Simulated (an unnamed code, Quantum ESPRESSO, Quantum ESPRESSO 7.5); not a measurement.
**Nb(110), 5 layers, one monolayer of H on top sites: vacuum level and surface dipole**

Aim: the work function of each face of Nb(110), 5 layers, one monolayer of H on top sites, and how it moves with functional, pseudopotentials and boundary condition.

Main program and level: Quantum ESPRESSO 7.5; plane-wave DFT, PBE, GBRV ultrasoft pseudopotentials (geometry and cross-check by the unnamed code with PAW datasets; geometry under PBE).

### Step 1. Starting point

The cell holds 6 atoms: 5 Nb and 1 H. Its edges and angles: a = 2.858 Å, b = 2.858 Å, c = 28.334 Å, α = 90.0°, β = 90.0°, γ = 70.5°. It derives from Nb. Vacuum lies along c.

### Step 2. Relaxation with the unnamed code

A relaxation in the unnamed code fixes the structure of this slab for the runs on it.

Input file input.yaml:

```yaml
crystal:
  lattice:
    - [2.3334523779, -1.65, 0.0]
    - [2.3334523779, 1.65, 0.0]
    - [0.0, 0.0, 28.3338095117]
  atoms:
    - { symbol: Nb, position: [0.0, 0.0, 0.2929362533] }
    - { symbol: Nb, position: [0.5, 0.5, 0.375292012] }
    - { symbol: Nb, position: [0.0, 0.0, 0.4576477706] }
    - { symbol: Nb, position: [0.5, 0.5, 0.5400035293] }
    - { symbol: Nb, position: [0.0, 0.0, 0.6223592879] }
    - { symbol: H, position: [0.0, 0.0, 0.6911816607] }
kpoints:
  mp_grid: { grid: [10, 10, 1] }
hamiltonian:
  xc: pbe
scf:
  occupations: { method: fermi_dirac, width: 0.1 }
  convergence: { dr2_threshold: 1.0e-08 }
efield:
  axis: 3
  dipole_correction: true
  ramp_position: 0.97
  ramp_width: 0.04
relax:
  f_tol: 0.01
  constraints: [{ sites: [0, 1, 2] }]
output:
  write_potential: true
  write_density: true
  volumetric_format: npy
```

Started as:

```sh
dft run input.yaml --threads 4 --pin off --max-ram 8192MiB --backend cpu --events-out ev --progress --plain --runs-dir out
```

Numbers of over 12 decimals in the logs are rounded to 6 here.

Log:

```text
Engine: dft, aarch64-unknown-linux-gnu
Pseudopotentials: kind: paw
Pseudopotential: Nb, paw, valence charge 13, recommended cutoff 420 eV (normal), Nb.paw
Pseudopotential: H, paw, valence charge 1, recommended cutoff 420 eV (normal), H.paw
Functional definition: PBE
  parameter kappa = 0.804
  parameter beta = 0.066725
  exchange = pbe_x(kappa = kappa, mu = beta*pi^2/3)
  correlation = pbe_c(beta = beta)
Crystal: 6 atoms, lattice volume = 218.181 Å³
Basis set: ecut = 420 eV, 4293 PW (Γ), exchange–correlation on 40×40×384 points (8 copies of the dense FFT grid, shifted against one another)
Bands: 40, of which v1, the nominal top of the filled ones, is band 33 counted from 1 (32 counted from 0)
Symmetry: 4 space group operations
Space group: Cmm2 (ITA 35), of the structure as read, at distance tolerance 6.0e-5 Å
k-points: 31 of 100
Non-local potential: Nb, projectors of the file, l = 0: 3, l = 1: 2, l = 2: 2, l = 3: 1
Non-local potential: H, projectors of the file, l = 0: 2, l = 1: 1
PAW form: soft (Blöchl's): semilocal exchange-correlation on the pseudo side does not see the compensation charge
PAW one-centre angular grid: Nb, 590 points (default); XC on 64 Gauss nodes
PAW one-centre angular grid: H, 110 points (default); XC on 64 Gauss nodes
Initial density: superposition of atomic densities (neutral atoms: chi_scale 0, normalization atom), corrected by the library's trained network
Initial wavefunctions: pseudopotential atomic-orbital guess
Functional: x = pbe(κ = 0.804, μ = 0.219515), c = pbe(β = 0.066725)
SCF iter   1: F=—  HF=-22774.896869 eV  |F-HF|=—  |Δ(HF+E_count)|=         —  Δρ=1.23e-2  dr2=9.53e0  ethr=1.77e-3  p=-0.065 e·Å  D=-5.40e-2 V/Å  ΔV_dip=1.53 eV  dr2_dipole=3.91e0  V_vac-E_F(+/−)=6.59/5.06 eV  ⟨swp⟩=8.4  Hψ=5956  notcnv=0
efield: sawtooth ramp at fractional position 0.9700 (set: `efield.ramp_position`, or a place that a band, a saddle search or an elastic batch's reference lends), width 0.0400; the density the first Hamiltonian is built on has a dipole p = -0.065 e·Å; the dipole correction subtracts the counter field D = -5.40e-2 V/Å, which shifts the + side's vacuum level by +1.53 eV against the − side's; the planar-averaged density in the ramp window peaks in size at 1.5e-5 e/Å³
preconditioner: auto → LDOS  [metal: Δε(μ)=0.023 eV  Ē_g=3.372 eV  σ=0.100 eV  W_gap=0.06  n_scr=20 (ndim 8)  ℏωp=12.8 eV  f_vac=0.498  D(μ)=7.61/eV (n_scr^D=58)  β→1.0]
SCF iter   2: F=—  HF=-22774.728517 eV  |F-HF|=—  |Δ(HF+E_count)|=   1.68e-1  Δρ=2.97e-3  dr2=5.28e-2  ethr=1.77e-3  p=-0.093 e·Å  D=-7.70e-2 V/Å  ΔV_dip=2.18 eV  dr2_dipole=1.07e-2  V_vac-E_F(+/−)=6.74/4.56 eV  ⟨swp⟩=2.2  Hψ=1632  notcnv=0
SCF iter   3: F=—  HF=-22774.730776 eV  |F-HF|=—  |Δ(HF+E_count)|=   2.26e-3  Δρ=1.49e-3  dr2=1.53e-2  ethr=8.00e-5  p=-0.093 e·Å  D=-7.68e-2 V/Å  ΔV_dip=2.18 eV  dr2_dipole=3.15e-3  V_vac-E_F(+/−)=6.74/4.57 eV  ⟨swp⟩=2.0  Hψ=2268  notcnv=0
SCF iter   4: F=—  HF=-22774.728845 eV  |F-HF|=—  |Δ(HF+E_count)|=   1.93e-3  Δρ=4.41e-4  dr2=9.47e-4  ethr=2.32e-5  p=-0.093 e·Å  D=-7.73e-2 V/Å  ΔV_dip=2.19 eV  dr2_dipole=5.10e-7  V_vac-E_F(+/−)=6.74/4.54 eV  ⟨swp⟩=2.1  Hψ=2119  notcnv=0
SCF iter   5: F=—  HF=-22774.728679 eV  |F-HF|=—  |Δ(HF+E_count)|=   1.66e-4  Δρ=1.07e-4  dr2=7.62e-5  ethr=1.44e-6  p=-0.093 e·Å  D=-7.73e-2 V/Å  ΔV_dip=2.19 eV  dr2_dipole=1.64e-6  V_vac-E_F(+/−)=6.73/4.54 eV  ⟨swp⟩=3.0  Hψ=2531  notcnv=0
SCF iter   6: F=—  HF=-22774.728689 eV  |F-HF|=—  |Δ(HF+E_count)|=   9.36e-6  Δρ=4.34e-5  dr2=1.38e-5  ethr=1.15e-7  p=-0.093 e·Å  D=-7.72e-2 V/Å  ΔV_dip=2.19 eV  dr2_dipole=3.55e-8  V_vac-E_F(+/−)=6.73/4.54 eV  ⟨swp⟩=2.4  Hψ=1799  notcnv=0
SCF iter   7: F=—  HF=-22774.728684 eV  |F-HF|=—  |Δ(HF+E_count)|=   4.63e-6  Δρ=1.22e-5  dr2=1.04e-6  ethr=2.08e-8  p=-0.093 e·Å  D=-7.72e-2 V/Å  ΔV_dip=2.19 eV  dr2_dipole=2.24e-7  V_vac-E_F(+/−)=6.73/4.54 eV  ⟨swp⟩=2.2  Hψ=1958  notcnv=0
SCF iter   8: F=—  HF=-22774.728673 eV  |F-HF|=—  |Δ(HF+E_count)|=   1.10e-5  Δρ=3.90e-6  dr2=4.32e-8  ethr=1.58e-9  p=-0.093 e·Å  D=-7.72e-2 V/Å  ΔV_dip=2.19 eV  dr2_dipole=6.43e-9  V_vac-E_F(+/−)=6.73/4.54 eV  ⟨swp⟩=2.8  Hψ=2333  notcnv=0
SCF iter   9: F=-22774.728673 eV  HF=-22774.728673 eV  |F-HF|=9.48e-9  |Δ(HF+E_count)|=   1.00e-7  Δρ=1.22e-6  dr2=6.29e-9  ethr=1.52e-11  p=-0.093 e·Å  D=-7.72e-2 V/Å  ΔV_dip=2.19 eV  dr2_dipole=8.20e-10  V_vac-E_F(+/−)=6.73/4.54 eV  ⟨swp⟩=10.6  Hψ=9298  notcnv=0
SCF 1 converged in 9 iterations: F = -22774.728673 eV  dr2 = 6.29e-9
  greatest PAW one-centre occupation: 0.998 electrons in one spin orbital (limit 2), on the Nb atom at site 1 (counted from 0), in its partial waves of l = 0
relax step   1: F+E_penalty+E_count = -22774.72867306 eV  Δ(F+E_penalty+E_count) = +0.000e0 eV  max|allowed force component| = 1.244e0 eV/Å  Δτ_max = 0.0000 Å  (9 SCF iters, accepted)
Initial density: handed on by an earlier stage of this run
Initial wavefunctions: those handed on with the density
SCF iter   1: F=—  HF=-22774.583935 eV  |F-HF|=—  |Δ(HF+E_count)|=         —  Δρ=1.60e-2  dr2=2.34e0  ethr=3.10e-3  p=-0.093 e·Å  D=-7.72e-2 V/Å  ΔV_dip=2.19 eV  dr2_dipole=6.36e-3  V_vac-E_F(+/−)=6.70/4.51 eV  ⟨swp⟩=5.7  Hψ=3848  notcnv=0
efield: sawtooth ramp at fractional position 0.9700 (set: `efield.ramp_position`, or a place that a band, a saddle search or an elastic batch's reference lends), width 0.0400; the density the first Hamiltonian is built on has a dipole p = -0.093 e·Å; the dipole correction subtracts the counter field D = -7.72e-2 V/Å, which shifts the + side's vacuum level by +2.19 eV against the − side's; the planar-averaged density in the ramp window peaks in size at 1.2e-6 e/Å³
preconditioner: auto → LDOS  [metal: Δε(μ)=0.002 eV  Ē_g=3.344 eV  σ=0.100 eV  W_gap=0.00  n_scr=20 (ndim 8)  ℏωp=12.8 eV  f_vac=0.502  D(μ)=7.88/eV (n_scr^D=58)  β→1.0]
SCF iter   2: F=—  HF=-22774.469394 eV  |F-HF|=—  |Δ(HF+E_count)|=   1.15e-1  Δρ=3.65e-3  dr2=1.00e-1  ethr=3.10e-3  p=-0.083 e·Å  D=-6.90e-2 V/Å  ΔV_dip=1.96 eV  dr2_dipole=5.42e-3  V_vac-E_F(+/−)=6.50/4.54 eV  ⟨swp⟩=2.0  Hψ=1650  notcnv=0
SCF iter   3: F=—  HF=-22774.469768 eV  |F-HF|=—  |Δ(HF+E_count)|=   3.73e-4  Δρ=2.27e-3  dr2=3.66e-2  ethr=1.52e-4  p=-0.086 e·Å  D=-7.11e-2 V/Å  ΔV_dip=2.02 eV  dr2_dipole=2.05e-4  V_vac-E_F(+/−)=6.55/4.54 eV  ⟨swp⟩=2.7  Hψ=2322  notcnv=0
SCF iter   4: F=—  HF=-22774.464559 eV  |F-HF|=—  |Δ(HF+E_count)|=   5.21e-3  Δρ=5.43e-4  dr2=1.59e-3  ethr=5.55e-5  p=-0.085 e·Å  D=-7.04e-2 V/Å  ΔV_dip=2.00 eV  dr2_dipole=1.37e-6  V_vac-E_F(+/−)=6.54/4.54 eV  ⟨swp⟩=2.5  Hψ=2159  notcnv=0
[...]
SCF iter   2: F=—  HF=-22774.818279 eV  |F-HF|=—  |Δ(HF+E_count)|=   2.74e-2  Δρ=2.28e-3  dr2=2.39e-2  ethr=1.06e-3  p=-0.095 e·Å  D=-7.85e-2 V/Å  ΔV_dip=2.22 eV  dr2_dipole=3.01e-3  V_vac-E_F(+/−)=6.76/4.54 eV  ⟨swp⟩=2.6  Hψ=1772  notcnv=0
SCF iter   3: F=—  HF=-22774.817101 eV  |F-HF|=—  |Δ(HF+E_count)|=   1.18e-3  Δρ=1.35e-3  dr2=1.08e-2  ethr=3.62e-5  p=-0.090 e·Å  D=-7.50e-2 V/Å  ΔV_dip=2.12 eV  dr2_dipole=1.95e-8  V_vac-E_F(+/−)=6.66/4.54 eV  ⟨swp⟩=3.0  Hψ=2541  notcnv=0
SCF iter   4: F=—  HF=-22774.815336 eV  |F-HF|=—  |Δ(HF+E_count)|=   1.76e-3  Δρ=2.95e-4  dr2=3.95e-4  ethr=1.63e-5  p=-0.091 e·Å  D=-7.59e-2 V/Å  ΔV_dip=2.15 eV  dr2_dipole=9.25e-7  V_vac-E_F(+/−)=6.69/4.54 eV  ⟨swp⟩=2.3  Hψ=2114  notcnv=0
SCF iter   5: F=—  HF=-22774.815323 eV  |F-HF|=—  |Δ(HF+E_count)|=   1.37e-5  Δρ=9.38e-5  dr2=3.46e-5  ethr=5.98e-7  p=-0.092 e·Å  D=-7.60e-2 V/Å  ΔV_dip=2.15 eV  dr2_dipole=1.45e-6  V_vac-E_F(+/−)=6.69/4.54 eV  ⟨swp⟩=3.0  Hψ=2396  notcnv=0
SCF iter   6: F=—  HF=-22774.815362 eV  |F-HF|=—  |Δ(HF+E_count)|=   3.90e-5  Δρ=2.10e-5  dr2=2.13e-6  ethr=5.25e-8  p=-0.092 e·Å  D=-7.61e-2 V/Å  ΔV_dip=2.16 eV  dr2_dipole=1.94e-7  V_vac-E_F(+/−)=6.69/4.54 eV  ⟨swp⟩=2.2  Hψ=1751  notcnv=0
SCF iter   7: F=—  HF=-22774.815344 eV  |F-HF|=—  |Δ(HF+E_count)|=   1.74e-5  Δρ=5.96e-6  dr2=1.29e-7  ethr=3.23e-9  p=-0.092 e·Å  D=-7.61e-2 V/Å  ΔV_dip=2.16 eV  dr2_dipole=8.05e-9  V_vac-E_F(+/−)=6.69/4.54 eV  ⟨swp⟩=2.8  Hψ=2259  notcnv=0
SCF iter   8: F=—  HF=-22774.815345 eV  |F-HF|=—  |Δ(HF+E_count)|=   1.28e-7  Δρ=2.27e-6  dr2=1.46e-8  ethr=1.52e-11  p=-0.092 e·Å  D=-7.61e-2 V/Å  ΔV_dip=2.16 eV  dr2_dipole=1.48e-9  V_vac-E_F(+/−)=6.69/4.54 eV  ⟨swp⟩=10.8  Hψ=9498  notcnv=0
SCF iter   9: F=-22774.815345 eV  HF=-22774.815345 eV  |F-HF|=2.85e-9  |Δ(HF+E_count)|=   1.62e-8  Δρ=6.41e-7  dr2=1.72e-9  ethr=1.52e-11  p=-0.092 e·Å  D=-7.61e-2 V/Å  ΔV_dip=2.16 eV  dr2_dipole=1.14e-10  V_vac-E_F(+/−)=6.69/4.54 eV  ⟨swp⟩=9.7  Hψ=8388  notcnv=0
SCF 3 converged in 9 iterations: F = -22774.815345 eV  dr2 = 1.72e-9
relax step   3: F+E_penalty+E_count = -22774.81534453 eV  Δ(F+E_penalty+E_count) = -8.667e-2 eV  max|allowed force component| = 4.054e-1 eV/Å  Δτ_max = 0.0943 Å  (9 SCF iters, accepted)
[...]
relax step   4: F+E_penalty+E_count = -22774.82278887 eV  Δ(F+E_penalty+E_count) = -7.444e-3 eV  max|allowed force component| = 6.759e-2 eV/Å  Δτ_max = 0.0291 Å  (7 SCF iters, accepted)
SCF iter   1: F=—  HF=-22774.823068 eV  |F-HF|=—  |Δ(HF+E_count)|=         —  Δρ=3.54e-4  dr2=1.10e-3  ethr=5.09e-5  p=-0.093 e·Å  D=-7.68e-2 V/Å  ΔV_dip=2.18 eV  dr2_dipole=4.84e-4  V_vac-E_F(+/−)=6.71/4.54 eV  ⟨swp⟩=1.4  Hψ=1798  notcnv=0
efield: sawtooth ramp at fractional position 0.9700 (set: `efield.ramp_position`, or a place that a band, a saddle search or an elastic batch's reference lends), width 0.0400; the density the first Hamiltonian is built on has a dipole p = -0.093 e·Å; the dipole correction subtracts the counter field D = -7.68e-2 V/Å, which shifts the + side's vacuum level by +2.18 eV against the − side's; the planar-averaged density in the ramp window peaks in size at 1.1e-6 e/Å³
preconditioner: auto → LDOS  [metal: Δε(μ)=0.006 eV  Ē_g=3.314 eV  σ=0.100 eV  W_gap=0.01  n_scr=20 (ndim 8)  ℏωp=12.8 eV  f_vac=0.501  D(μ)=7.76/eV (n_scr^D=58)  β→1.0]
SCF iter   2: F=—  HF=-22774.823025 eV  |F-HF|=—  |Δ(HF+E_count)|=   4.33e-5  Δρ=1.22e-4  dr2=1.17e-4  ethr=1.67e-6  p=-0.093 e·Å  D=-7.69e-2 V/Å  ΔV_dip=2.18 eV  dr2_dipole=1.77e-5  V_vac-E_F(+/−)=6.72/4.54 eV  ⟨swp⟩=2.0  Hψ=1807  notcnv=0
SCF iter   3: F=—  HF=-22774.823017 eV  |F-HF|=—  |Δ(HF+E_count)|=   7.77e-6  Δρ=4.57e-5  dr2=1.08e-5  ethr=1.78e-7  p=-0.093 e·Å  D=-7.68e-2 V/Å  ΔV_dip=2.18 eV  dr2_dipole=2.40e-7  V_vac-E_F(+/−)=6.72/4.54 eV  ⟨swp⟩=2.5  Hψ=2133  notcnv=0
SCF iter   4: F=—  HF=-22774.823039 eV  |F-HF|=—  |Δ(HF+E_count)|=   2.19e-5  Δρ=9.80e-6  dr2=1.26e-6  ethr=1.64e-8  p=-0.093 e·Å  D=-7.69e-2 V/Å  ΔV_dip=2.18 eV  dr2_dipole=1.98e-8  V_vac-E_F(+/−)=6.72/4.54 eV  ⟨swp⟩=2.9  Hψ=2402  notcnv=0
SCF iter   5: F=—  HF=-22774.823024 eV  |F-HF|=—  |Δ(HF+E_count)|=   1.49e-5  Δρ=3.73e-6  dr2=1.67e-7  ethr=1.91e-9  p=-0.093 e·Å  D=-7.69e-2 V/Å  ΔV_dip=2.18 eV  dr2_dipole=7.20e-9  V_vac-E_F(+/−)=6.72/4.54 eV  ⟨swp⟩=2.0  Hψ=1585  notcnv=0
SCF iter   6: F=-22774.823024 eV  HF=-22774.823024 eV  |F-HF|=6.87e-9  |Δ(HF+E_count)|=   4.58e-8  Δρ=9.19e-7  dr2=2.76e-9  ethr=1.52e-11  p=-0.093 e·Å  D=-7.69e-2 V/Å  ΔV_dip=2.18 eV  dr2_dipole=8.55e-11  V_vac-E_F(+/−)=6.72/4.54 eV  ⟨swp⟩=9.2  Hψ=9774  notcnv=0
SCF 5 converged in 6 iterations: F = -22774.823024 eV  dr2 = 2.76e-9
relax step   5: F+E_penalty+E_count = -22774.82302431 eV  Δ(F+E_penalty+E_count) = -2.354e-4 eV  max|allowed force component| = 2.621e-3 eV/Å  Δτ_max = 0.0094 Å  (6 SCF iters, accepted)
NSCF: frozen V_eff on 31 k-points
the band table was solved once a step of the walk had ended and its energy, with any forces and stress, was formed, with the checks that follow a solve (5595 applications of the Hamiltonian). They found nothing against the state; the energy, forces and stress were not computed again (output.eigenvalues in the input reference)
SCF converged after 6 iterations
Free energy (F): -22774.823024 eV
Harris-Foulkes:  -22774.823024 eV  (|F-HF|=6.87e-9)
Internal energy: -22774.572011 eV  (E = F + TS)
E sigma→0 (E₀):  -22774.697518 eV
Entropy (-TS):   -0.251013 eV (-41.835 meV/atom)
Fermi energy:    4.217673 eV
Dipole field:    D = -0.076872 V/Å  (p = -0.092689 e·Å, saw-weighted, corrected)
Work function:   Φ+ = 6.7165 eV   Φ− = 4.5385 eV
Levels:          The Fermi level and band energies are counted from a zero that moves with the ramp; work functions are not
--- Per-component energies (eV) ---
  E_band       = -1222.483121
  E_kinetic    = 1982.477062
  E_local      = -85342.803598  (includes V_loc(G=0)·N_el)
  E_nonlocal   = 602.334572
  E_hartree    = 41575.370645
  E_xc         = -883.532446
  E_vxc        = -1072.077592  (∫ρ·V_xc dr)
  E_paw        = -15367.695468  (= ΣΔE_a)
  E_vpaw       = -539.104097  (= ΣTr[D̂ρ^β])
  E_aug_tail   = -0.001086  (compensation charges beyond the density's cutoff)
  E_efield     = 0.003563  (sawtooth field / dipole correction)
  E_vefield    = -4.052484  (∫n·V_field dr)
  E_ewald      = 34659.274744
  E_smearing   = -0.251013  (= −TS)
  E_closure    = 0.000000  (closes the sum)
  Σ components = -22774.823024   (vs F -22774.823024, Δ=0.00e0)
--- Forces (eV/Å), atoms counted from 1 ---
  atom   1  Nb     0.00000000     0.00000000     0.33548713
  atom   2  Nb     0.00000000     0.00000000    -0.46448915
  atom   3  Nb    -0.00000000     0.00000000     0.13191181
  atom   4  Nb     0.00000000    -0.00000000    -0.00262123
  atom   5  Nb    -0.00000000    -0.00000000    -0.00019173
  atom   6  H      0.00000000     0.00000000    -0.00011395
  max |Σ_I F_I| component: 1.71e-5 eV/Å
--- Band table (eV; the first three rows and the last of 31) ---
  k-point 0: bands = [... 29 lower, 3.8109, 3.8118, 4.2113, 4.3261, 4.4515, 4.7680, 4.8437, 5.7205, ... 3 higher]
  k-point 1: bands = [... 29 lower, 3.6862, 3.8347, 3.9900, 4.2249, 4.3856, 4.5764, 4.9038, 5.2526, ... 3 higher]
  k-point 2: bands = [... 29 lower, 3.5123, 3.5443, 3.7952, 3.8493, 3.9624, 4.2853, 4.7044, 5.3475, ... 3 higher]
  k-point 30: bands = [... 29 lower, 3.2973, 3.7856, 4.1191, 5.1492, 6.0264, 6.0613, 6.5201, 6.8269, ... 3 higher]
--- Relaxed structure (5 steps of the walk, 4 accepted, 0 SCFs on fresh bases) ---
  F+E_penalty+E_count = -22774.82302431 eV   max|allowed force component| = 2.621e-3 eV/Å
  atoms:
    - { symbol: Nb, position: [0.0, 0.0, 0.2929362533] }
    - { symbol: Nb, position: [0.5, 0.5, 0.375292012] }
    - { symbol: Nb, position: [0.0, 0.0, 0.4576477706] }
    - { symbol: Nb, position: [0.5, 0.5, 0.539745] }
    - { symbol: Nb, position: [0, 0, 0.625676] }
    - { symbol: H, position: [0, 0, 0.689297] }
```

The job ended after 26 s (4 threads of Arm Neoverse V2, shared host; peak memory 0.59 GiB; 1.7 min of CPU time).

Step by step:

```csv
step,energy less that of the first step (eV),largest force component (eV/Å)
1,0.0000,1.2440
2,0.2643,3.6450
3,-0.0867,0.4054
4,-0.0941,0.0676
5,-0.0944,0.0026
```

Relaxation step 2 was tried and not accepted.

Forces are held to the 4 operations that the run works with; a distortion that breaks them can't arise in this run.

The atoms that moved most (Å):

```csv
atom,dx,dy,dz,length
Nb5,0.000,0.000,0.094,0.094
H6,0.000,0.000,-0.053,0.053
Nb4,0.000,0.000,-0.007,0.007
```

The relaxed structure:

```cif
data_structure
_symmetry_space_group_name_H-M 'P 1'
_symmetry_Int_Tables_number 1
_cell_length_a 2.8579
_cell_length_b 2.8579
_cell_length_c 28.3338
_cell_angle_alpha 90.000
_cell_angle_beta 90.000
_cell_angle_gamma 70.529
_cell_volume 218.18
loop_
_atom_site_label
_atom_site_type_symbol
_atom_site_fract_x
_atom_site_fract_y
_atom_site_fract_z
_atom_site_occupancy
Nb1 Nb 0.00000 0.00000 0.29294 1
Nb2 Nb 0.50000 0.50000 0.37529 1
Nb3 Nb 0.00000 0.00000 0.45765 1
Nb4 Nb 0.50000 0.50000 0.53974 1
Nb5 Nb 0.00000 0.00000 0.62568 1
H6 H 0.00000 0.00000 0.68930 1
```

The relaxation lowers the energy by 16 meV an atom. Held were the atoms numbered 1, 2 and 3; the forces quoted are those on the free ones.

Numbers from this step:

| Property | Result |
| --- | --- |
| free energy | -22774.8230 eV |
| energy at zero smearing | -22774.6975 eV |
| smearing term TS | 0.2510 eV |
| Fermi energy | 4.218 eV |
| symmetry operations | 4 |
| work function of the upper face | 6.717 eV |
| work function of the lower face | 4.538 eV |
| dipole along the normal | -0.09269 e·Å |

[end of part 1 of 6]

[Logs are printed without paths, hosts, clocks, repeated set-up lines and the standing remarks that a program may print on its own settings, such as how far it seeks lower states.]

[Hosts, paths, dates, database ids (printed as entryN), source tags and the programs' standing remarks are cut or masked in the printed files.]

[Maps of the electrostatic potential energy from the unnamed code leave out the sawtooth potential of an applied field or a dipole correction, so their vacuum need not be flat; planar profiles and work functions include it.]
